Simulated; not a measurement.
**I(V) of Pd(100) + 4 layers Au(100) / 4.0 Å vacuum / Pd(100)**

The cell holds 30 atoms: 26 Pd and 4 Au. Its edges and angles: a = 2.751 Å, b = 2.751 Å, c = 73.495 Å, α = 90.0°, β = 90.0°, γ = 90.0°. It derives from Pd and Au. Regions: left lead, 17 atoms (13 Pd and 4 Au); right lead, 13 atoms (13 Pd). Vacuum lies along c.

| Quantity | Value |
| --- | --- |
| method | plane-wave DFT, PBE, PAW files; density and current solved under bias between two reservoirs (Landauer), atoms on ideal sites; PAW set soft_1 (and 2 further levels or steps) |
| program | unnamed code |
| settings of one run | cutoff 420 eV, 7×7×1 k-mesh, Fermi-Dirac occupations, smearing width 0.1 eV, lead face Pd(100), overlayer Au(100), overlayer layers 4, gap 4 A, plane to plane, PAW set soft 1 |
| cost | 2 runs, 1.6 h in all on 4 threads of Arm Neoverse V1, shared host (the runs of this entry) |
| notes | The program’s warnings: xc potential rough in thin density. On every other k-point the current differs by up to 3.5 % (at 1 V), a sign, though no proof, that the mesh serves. Spin-orbit coupling is left out, which matters for Au. |
| conductance at 0 V | 2.2e14 S/m² |
| current density at -1 V | -2.61e14 A/m² |
| current density at -0.5 V | -1.21e14 A/m² |
| current density at 0.5 V | 1.05e14 A/m² |
| current density at 1 V | 2.06e14 A/m² |
| voltage drop at 1 V | 0.946 V |

The junction passes 2.1e14 A/m² at 1 V and has a conductance of 2.2e14 S/m² at 0 V. With 0.21 G0 per surface cell the junction lies between tunnelling and contact.

[Hosts, paths, dates, database ids (printed as entryN), source tags and the programs' standing remarks are cut or masked in the printed files.]
